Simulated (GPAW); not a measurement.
# 1 ML Ni on Rh(111), fcc site, 1 substrate layers: a ladder in the plane-wave cutoff, part 2 of 2

Two starts of 1 ML Ni on Rh(111), fcc site, 1 substrate layers are run at each rung of the plane-wave cutoff. Which rung is enough?

GPAW 26.7.0; PBE; plane waves with GPAW's PAW setups, scalar-relativistic.

So far, largest spin moment in the augmentation sphere (μB): step 2 (rung 1 (250 eV), start ferro +) 0.981; step 3 (rung 1 (250 eV), start antiferro q=(0,1/2,0) +-) 0.582; step 4 (rung 2 (325 eV), start ferro +) 0.982; step 5 (rung 2 (325 eV), start antiferro q=(0,1/2,0) +-) 0.592; step 6 (rung 3 (400 eV), start ferro +) 0.981.

### Step 8. Rung 4 (500 eV), start ferro +

Contents of order1.py:

```python
import json
import numpy as np
from ase import Atoms
from ase.parallel import paropen, parprint
from gpaw import GPAW

atoms = Atoms(['Rh', 'Ni'],
    cell=[[2.683965, 0.0, 0.0],
         [-1.341983, 2.324382, 0.0],
         [0.0, 0.0, 16.065287]],
    scaled_positions=[[0.0, 0.0, 0.435722],
         [0.666667, 0.333333, 0.564278]],
    pbc=True,
    magmoms=[0.0, 1.0])
atoms.calc = GPAW(mode={'name': 'pw', 'ecut': 500},
    xc='PBE',
    kpts={'size': (12, 12, 1), 'gamma': True},
    occupations={'name': 'fermi-dirac', 'width': 0.05},
    convergence={'density': 1e-05, 'energy': 1e-05},
    maxiter=200,
    symmetry={'tolerance': 1e-4},
    txt='order1.txt')
e = atoms.get_potential_energy(force_consistent=True)
res = {'free_energy': e, 'energy_sigma0': atoms.get_potential_energy(), 'fermi_energy': atoms.calc.get_fermi_level()}
res['moments'] = atoms.get_magnetic_moments().tolist()
res['total'] = atoms.get_magnetic_moment()
parprint('site moments (muB):', np.round(res['moments'], 3))
parprint(f"total moment: {res['total']:.3f} muB")
parprint(f'free energy: {e:.6f} eV')
atoms.calc.write('order1.gpw')
with paropen('results.json', 'w') as f:
    json.dump(res, f)
```

Run with:

```
OMP_NUM_THREADS=1 mpirun -n 2 gpaw python order1.py > order1.log
```

Numbers of over 12 decimals in the logs are rounded to 6 here.

The program printed:

```text
site moments (muB): [0.788 0.981]
total moment: 1.741 muB
free energy: -13.006267 eV

--- order1.txt ---
Input parameters:
  mode=PW(ecut=500),
  convergence={'density': 1e-05, 'energy': 1e-05},
  kpts=MonkhorstPack(size=(12, 12, 1), gamma=True),
  maxiter=200,
  occupations=Occupations(name='fermi-dirac', width=0.05),
  symmetry=Symmetry(tolerance=0.0001),
  xc=XC(name='PBE')

Diagonalizing LCAO Hamiltonian
[...]
|         11 |        -3.380 |     1.000 |        -2.377 |     1.000 |
|         12 |        -3.380 |     1.000 |        -2.377 |     1.000 |
[...]
|         20 |         3.801 |     0.000 |         3.836 |     0.000 |
|         21 |         5.591 |     0.000 |         5.618 |     0.000 |
|         22 |         6.620 |     0.000 |         6.700 |     0.000 |
|         23 |         9.572 |     0.000 |         9.616 |     0.000 |

No gap
No difference between direct/indirect transitions

[key lines of the parts left out:]
Free energy:     -13.006267
Converged in 24 steps
dipole moment: (-2.079735, -8.102793, 0.015136)  # |e|*Ang
Fermi level: -1.218
```

It took 22 s on 2 MPI ranks of Intel Xeon 6975P-C (Granite Rapids), shared host; peak memory 0.45 GiB.

This step gave:

| Property | Result |
| --- | --- |
| magnetization | 1.741 μB |
| final state | ferromagnetic |
| largest moment | 0.9807 μB |

The largest moment is that of rung 3, at 1.2 times its CPU time.

### Step 9. Rung 4 (500 eV), start antiferro q=(0,1/2,0) +-

Contents of order2.py:

```python
import json
import numpy as np
from ase import Atoms
from ase.parallel import paropen, parprint
from gpaw import GPAW

atoms = Atoms(['Rh', 'Rh', 'Ni', 'Ni'],
    cell=[[2.683965, 0.0, 0.0],
         [-2.683966, 4.648764, 0.0],
         [0.0, 0.0, 16.065287]],
    scaled_positions=[[0.0, 0.0, 0.435722],
         [0.0, 0.5, 0.435722],
         [0.666667, 0.1666665, 0.564278],
         [0.666667, 0.6666665, 0.564278]],
    pbc=True,
    magmoms=[0.0, 0.0, 1.0, -1.0])
atoms.calc = GPAW(mode={'name': 'pw', 'ecut': 500},
    xc='PBE',
    kpts={'size': (12, 6, 1), 'gamma': True},
    occupations={'name': 'fermi-dirac', 'width': 0.05},
    convergence={'density': 1e-05, 'energy': 1e-05},
    maxiter=200,
    symmetry={'tolerance': 1e-4},
    txt='order2.txt')
e = atoms.get_potential_energy(force_consistent=True)
res = {'free_energy': e, 'energy_sigma0': atoms.get_potential_energy(), 'fermi_energy': atoms.calc.get_fermi_level()}
res['moments'] = atoms.get_magnetic_moments().tolist()
res['total'] = atoms.get_magnetic_moment()
parprint('site moments (muB):', np.round(res['moments'], 3))
parprint(f"total moment: {res['total']:.3f} muB")
parprint(f'free energy: {e:.6f} eV')
atoms.calc.write('order2.gpw')
with paropen('results.json', 'w') as f:
    json.dump(res, f)
```

Run with:

```
OMP_NUM_THREADS=1 mpirun -n 2 gpaw python order2.py > order2.log
```

The program printed:

```text
site moments (muB): [ 0.047 -0.047  0.593 -0.593]
total moment: 0.000 muB
free energy: -25.794572 eV

--- order2.txt ---
Input parameters:
  mode=PW(ecut=500),
  convergence={'density': 1e-05, 'energy': 1e-05},
  kpts=MonkhorstPack(size=(12, 6, 1), gamma=True),
  maxiter=200,
  occupations=Occupations(name='fermi-dirac', width=0.05),
  symmetry=Symmetry(tolerance=0.0001),
  xc=XC(name='PBE')

[...]
|         26 |        -1.919 |     1.000 |        -1.919 |     1.000 |
[...]
|         36 |         2.089 |     0.000 |         2.089 |     0.000 |
|         37 |         3.640 |     0.000 |         3.640 |     0.000 |
|         38 |         3.800 |     0.000 |         3.800 |     0.000 |
|        ... |               |           |               |           |
|         41 |         6.713 |     0.000 |         6.723 |     0.000 |

No gap
No difference between direct/indirect transitions

[key lines of the parts left out:]
Free energy:     -25.794572
Converged in 22 steps
dipole moment: (-4.183379, -16.202433, 0.017877)  # |e|*Ang
Fermi level: -1.235
```

Elapsed: 2.2 min, on 2 MPI ranks; peak memory 0.79 GiB.

This step gave:

| Property | Result |
| --- | --- |
| magnetization | 0 μB |
| final state | antiferromagnetic |
| largest moment | 0.5927 μB |

This start lies +109.0 meV a seeded atom from the first, a change of +0.1 meV since rung 2; its largest moment is 0.593 μB.

### Step 10. Rung 5 (650 eV), start ferro +

order1.py is the script of step 8 with these lines changed:

```diff
@@ -14,3 +14,3 @@
     magmoms=[0.0, 1.0])
-atoms.calc = GPAW(mode={'name': 'pw', 'ecut': 500},
+atoms.calc = GPAW(mode={'name': 'pw', 'ecut': 650},
     xc='PBE',
```

Run with:

```
OMP_NUM_THREADS=1 mpirun -n 2 gpaw python order1.py > order1.log
```

The program printed:

```text
site moments (muB): [0.788 0.981]
total moment: 1.741 muB
free energy: -13.012944 eV

--- order1.txt ---
Input parameters:
  mode=PW(ecut=650),
  convergence={'density': 1e-05, 'energy': 1e-05},
  kpts=MonkhorstPack(size=(12, 12, 1), gamma=True),
  maxiter=200,
  occupations=Occupations(name='fermi-dirac', width=0.05),
  symmetry=Symmetry(tolerance=0.0001),
  xc=XC(name='PBE')

Diagonalizing LCAO Hamiltonian
[...]
|         11 |        -3.380 |     1.000 |        -2.377 |     1.000 |
|         12 |        -3.380 |     1.000 |        -2.377 |     1.000 |
[...]
|         20 |         3.801 |     0.000 |         3.835 |     0.000 |
|         21 |         5.598 |     0.000 |         5.624 |     0.000 |
|         22 |         6.618 |     0.000 |         6.698 |     0.000 |
|         23 |         9.575 |     0.000 |         9.618 |     0.000 |

No gap
No difference between direct/indirect transitions

[key lines of the parts left out:]
Free energy:     -13.012944
Converged in 22 steps
dipole moment: (-2.084309, -8.100094, 0.015148)  # |e|*Ang
Fermi level: -1.218
```

Run time: 27 s. Hardware: 2 MPI ranks; peak memory 0.52 GiB.

This step gave:

```
magnetization  : 1.741 μB
final state    : ferromagnetic
largest moment : 0.9806 μB
```

The largest moment is that of rung 4, at 1.3 times its CPU time.

### Step 11. Rung 5 (650 eV), start antiferro q=(0,1/2,0) +-

order2.py is the script of step 9 with these lines changed:

```diff
@@ -16,3 +16,3 @@
     magmoms=[0.0, 0.0, 1.0, -1.0])
-atoms.calc = GPAW(mode={'name': 'pw', 'ecut': 500},
+atoms.calc = GPAW(mode={'name': 'pw', 'ecut': 650},
     xc='PBE',
```

Run with:

```
OMP_NUM_THREADS=1 mpirun -n 2 gpaw python order2.py > order2.log
```

The program printed:

```text
site moments (muB): [ 0.047 -0.047  0.593 -0.593]
total moment: -0.000 muB
free energy: -25.807939 eV

--- order2.txt ---
Input parameters:
  mode=PW(ecut=650),
  convergence={'density': 1e-05, 'energy': 1e-05},
  kpts=MonkhorstPack(size=(12, 6, 1), gamma=True),
  maxiter=200,
  occupations=Occupations(name='fermi-dirac', width=0.05),
  symmetry=Symmetry(tolerance=0.0001),
  xc=XC(name='PBE')

[...]
|         26 |        -1.919 |     1.000 |        -1.919 |     1.000 |
[...]
|         36 |         2.089 |     0.000 |         2.089 |     0.000 |
|         37 |         3.641 |     0.000 |         3.641 |     0.000 |
|         38 |         3.799 |     0.000 |         3.799 |     0.000 |
|        ... |               |           |               |           |
|         41 |         6.665 |     0.000 |         6.663 |     0.000 |

No gap
No difference between direct/indirect transitions

[key lines of the parts left out:]
Free energy:     -25.807939
Converged in 24 steps
dipole moment: (-4.192552, -16.197002, 0.017914)  # |e|*Ang
Fermi level: -1.235
```

Run time: 3.3 min. Hardware: 2 MPI ranks; peak memory 1 GiB; 6.7 min of CPU time.

Read from the output:

| Item | Value |
| --- | --- |
| magnetization | 0 μB |
| final state | antiferromagnetic |
| largest moment | 0.5928 μB |

This start lies +109.0 meV a seeded atom from the first, a change of -0.0 meV since rung 4; its largest moment is 0.593 μB.

### Step 12. Rung 6 (800 eV), start ferro +

order1.py is the script of step 10 with these lines changed:

```diff
@@ -14,3 +14,3 @@
     magmoms=[0.0, 1.0])
-atoms.calc = GPAW(mode={'name': 'pw', 'ecut': 650},
+atoms.calc = GPAW(mode={'name': 'pw', 'ecut': 800},
     xc='PBE',
```

Run with:

```
OMP_NUM_THREADS=1 mpirun -n 2 gpaw python order1.py > order1.log
```

The program printed:

```text
site moments (muB): [0.788 0.981]
total moment: 1.741 muB
free energy: -13.013285 eV

--- order1.txt ---
Input parameters:
  mode=PW(ecut=800),
  convergence={'density': 1e-05, 'energy': 1e-05},
  kpts=MonkhorstPack(size=(12, 12, 1), gamma=True),
  maxiter=200,
  occupations=Occupations(name='fermi-dirac', width=0.05),
  symmetry=Symmetry(tolerance=0.0001),
  xc=XC(name='PBE')

Diagonalizing LCAO Hamiltonian
[...]
|         11 |        -3.380 |     1.000 |        -2.377 |     1.000 |
|         12 |        -3.380 |     1.000 |        -2.377 |     1.000 |
[...]
|         20 |         3.800 |     0.000 |         3.834 |     0.000 |
|         21 |         5.599 |     0.000 |         5.624 |     0.000 |
|         22 |         6.617 |     0.000 |         6.697 |     0.000 |
|         23 |         9.575 |     0.000 |         9.619 |     0.000 |

No gap
No difference between direct/indirect transitions

[key lines of the parts left out:]
Free energy:     -13.013285
Converged in 22 steps
dipole moment: (-2.087349, -8.098332, 0.015150)  # |e|*Ang
Fermi level: -1.218
```

Elapsed: 45 s, on 2 MPI ranks; peak memory 0.6 GiB; 89 s of CPU time.

This step gave:

| Item | Value |
| --- | --- |
| magnetization | 1.741 μB |
| final state | ferromagnetic |
| largest moment | 0.9806 μB |

The largest moment is that of rung 5, at 1.6 times its CPU time.

### Step 13. Rung 6 (800 eV), start antiferro q=(0,1/2,0) +-

order2.py is the script of step 11 with these lines changed:

```diff
@@ -16,3 +16,3 @@
     magmoms=[0.0, 0.0, 1.0, -1.0])
-atoms.calc = GPAW(mode={'name': 'pw', 'ecut': 650},
+atoms.calc = GPAW(mode={'name': 'pw', 'ecut': 800},
     xc='PBE',
```

Run with:

```
OMP_NUM_THREADS=1 mpirun -n 2 gpaw python order2.py > order2.log
```

The program printed:

```text
site moments (muB): [ 0.047 -0.047  0.593 -0.593]
total moment: 0.000 muB
free energy: -25.808633 eV

--- order2.txt ---
Input parameters:
  mode=PW(ecut=800),
  convergence={'density': 1e-05, 'energy': 1e-05},
  kpts=MonkhorstPack(size=(12, 6, 1), gamma=True),
  maxiter=200,
  occupations=Occupations(name='fermi-dirac', width=0.05),
  symmetry=Symmetry(tolerance=0.0001),
  xc=XC(name='PBE')

[...]
|         26 |        -1.919 |     1.000 |        -1.919 |     1.000 |
[...]
|         36 |         2.089 |     0.000 |         2.089 |     0.000 |
|         37 |         3.640 |     0.000 |         3.640 |     0.000 |
|         38 |         3.798 |     0.000 |         3.798 |     0.000 |
|        ... |               |           |               |           |
|         41 |         6.660 |     0.000 |         6.660 |     0.000 |

No gap
No difference between direct/indirect transitions

[key lines of the parts left out:]
Free energy:     -25.808633
Converged in 25 steps
dipole moment: (-4.198663, -16.193452, 0.017914)  # |e|*Ang
Fermi level: -1.235
```

The job ended after 5.9 min (2 MPI ranks; peak memory 1.3 GiB).

Numbers from this step:

| Quantity | Value |
| --- | --- |
| magnetization | 0 μB |
| final state | antiferromagnetic |
| largest moment | 0.5929 μB |

This start lies +109.0 meV a seeded atom from the first, a change of -0.0 meV since rung 5; its largest moment is 0.593 μB.

### Step 14. Another try

A slip in the input shows what the program catches and what it lets pass.

Contents of run.py:

```python
import json
import numpy as np
from ase import Atoms
from ase.parallel import paropen, parprint
from gpaw import GPAW

atoms = Atoms(['Rh', 'Ni'],
    cell=[[2.683965, 0.0, 0.0],
         [-1.341983, 2.324382, 0.0],
         [0.0, 0.0, 16.065287]],
    scaled_positions=[[0.0, 0.0, 0.435722],
         [0.666667, 0.333333, 0.564278]],
    pbc=True,
    magmoms=[0.0, 1.0])
atoms.calc = GPAW(mode={'name': 'pw', 'ecut': 550},
    xc='PBE',
    kpts={'size': (12, 12, 1), 'gamma': True},
    occupations={'name': 'fermi-dirac', 'width': 0.05},
    convergence={'density': 1e-05, 'energy': 1e-05},
    encut=500,
    maxiter=75,
    symmetry={'tolerance': 1e-4},
    txt='run.txt')
e = atoms.get_potential_energy(force_consistent=True)
res = {'free_energy': e, 'energy_sigma0': atoms.get_potential_energy(), 'fermi_energy': atoms.calc.get_fermi_level()}
res['moments'] = atoms.get_magnetic_moments().tolist()
res['total'] = atoms.get_magnetic_moment()
parprint('site moments (muB):', np.round(res['moments'], 3))
parprint(f"total moment: {res['total']:.3f} muB")
parprint(f'free energy: {e:.6f} eV')
atoms.calc.write('run.gpw')
with paropen('results.json', 'w') as f:
    json.dump(res, f)
```

Run with:

```
OMP_NUM_THREADS=1 mpirun -n 2 gpaw python run.py > run.log
```

The program printed:

```text
TypeError: GPAW() got an unexpected keyword argument 'encut'
```

Elapsed: 11 s, on 2 MPI ranks; peak memory 0.27 GiB.

The run ended with an error.

The program's message: “TypeError: GPAW() got an unexpected keyword argument 'encut'”

The fault put into the input: a keyword of another program.

The cutoff belongs in the mode.

### Step 15. Side by side

Ladder, by row:

```
rung  cutoff (eV)  state from the first start  state from the second start  second less first (meV a seeded atom)  moment, first (μB)  moment, second (μB)  CPU time (s)
   1          250               ferromagnetic            antiferromagnetic                                  107.2              0.9814                0.582         180.2
   2          325               ferromagnetic            antiferromagnetic                                  108.9              0.9818               0.5916         188.3
   4          500               ferromagnetic            antiferromagnetic                                    109              0.9807               0.5927           310
   5          650               ferromagnetic            antiferromagnetic                                    109              0.9806               0.5928         455.4
   6          800               ferromagnetic            antiferromagnetic                                    109              0.9806               0.5929           791
```

### Step 16. What came out

- range of the moment in the table, first start: 0.981 to 0.982 μB
- range of CPU time: 3 min to 13 min
- range of the energy difference: 107 to 109 meV a seeded atom
- first rung from which all stay within 5.4 meV of the last: 1

What this shows: From rung 1 on the result stays within 1.8 meV of the last rung, inside the margin of 5.4 meV set for it, at 23 % of the last rung's cost. The first start ends lower on every rung of the table; whether functional and cell give the true order is another question. Rung 3 gave no pair of finished runs and is missing from the table.

[Logs and program files are shortened in this print: banners, set-up blocks, solver, clock and traceback lines can be left out without a mark of their own.]

[Logs are printed without paths, hosts, clocks, repeated set-up lines and the standing remarks that a program may print on its own settings, such as how far it seeks lower states.]

[Hosts, paths, dates, database ids (printed as entryN), source tags and the programs' standing remarks are cut or masked in the printed files.]

[Where a cell is said to come from a database of computed structures, the database is the Materials Project.]
